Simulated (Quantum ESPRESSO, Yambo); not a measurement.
Te2Pt (1T monolayer), treated twice.

The cell holds 3 atoms: 1 Pt and 2 Te. Cell: a = 4.026 Å, b = 4.026 Å, c = 16.000 Å, α = 90.0°, β = 90.0°, γ = 120.0°. Vacuum lies along c.

```xyz
3
Lattice="4.0264 0.0000 0.0000 -2.0132 3.4869 0.0000 0.0000 0.0000 16.0000" Properties=species:S:1:pos:R:3
Pt    0.0000    0.0000    8.0000
Te    0.0000    2.3246    9.3924
Te    2.0132    1.1623    6.6076
```

The structure was relaxed with PBE. The runs that relaxed it are not among those shown. Spin-orbit coupling is left out unless a run names it.

The first (Yambo, G0W0 on PBE, norm-conserving files, 6×6×1 mesh, 171 bands, screening to 108.8 eV, Godby-Needs plasmon pole) moved the gap on the mesh from 0.99 eV to 1.85 eV.

Question: What gap does the second give (Yambo, one-shot Hartree-Fock on PBE, norm-conserving files, 6×6×1 mesh, 171 bands, static)?

4.69 eV, that is +2.84 eV from the first. Without screening, exchange opens the gap far too much.

A denser mesh or path gives a starting gap of 0.75 eV: the GW mesh misses a band edge, so its gaps are not the fundamental one.

The runs have no spin polarisation. For a closed low-spin shell that is the natural state; where a d or f shell is open it is a constraint, and the gap is then not the crystal's own.

Measured cost of this study's runs, whether or not they are used above (Te2Pt, 3 atoms, cutoff 88 Ry), all on 8 MPI ranks of Arm Neoverse V2, shared host:

| program | run | level | k-mesh | bands | screening cutoff | frequencies | wall time |
| --- | --- | --- | --- | --- | --- | --- | --- |
| Quantum ESPRESSO's pw.x | SCF | PBE | 9×9×1 | – | – | – | 30 s |
| Quantum ESPRESSO's pw.x | states at fixed density | PBE | 6×6×1 | 331 | – | – | 1.9 min |

Each time is that of one step. Some steps read the files of earlier runs, which need not all be listed here.

[Paths, hosts, dates, memory and timing lines, banners, echoed tables and standing remarks are left out of the program output.]

[Logs are printed without paths, hosts, clocks, repeated set-up lines and the standing remarks that a program may print on its own settings, such as how far it seeks lower states.]

[Runs of the session that timed out or met a known fault of the program may be left out.]

[Hosts, paths, dates, database ids (printed as entryN), source tags and the programs' standing remarks are cut or masked in the printed files.]

[This study's Quantum ESPRESSO runs used version 7.5.]
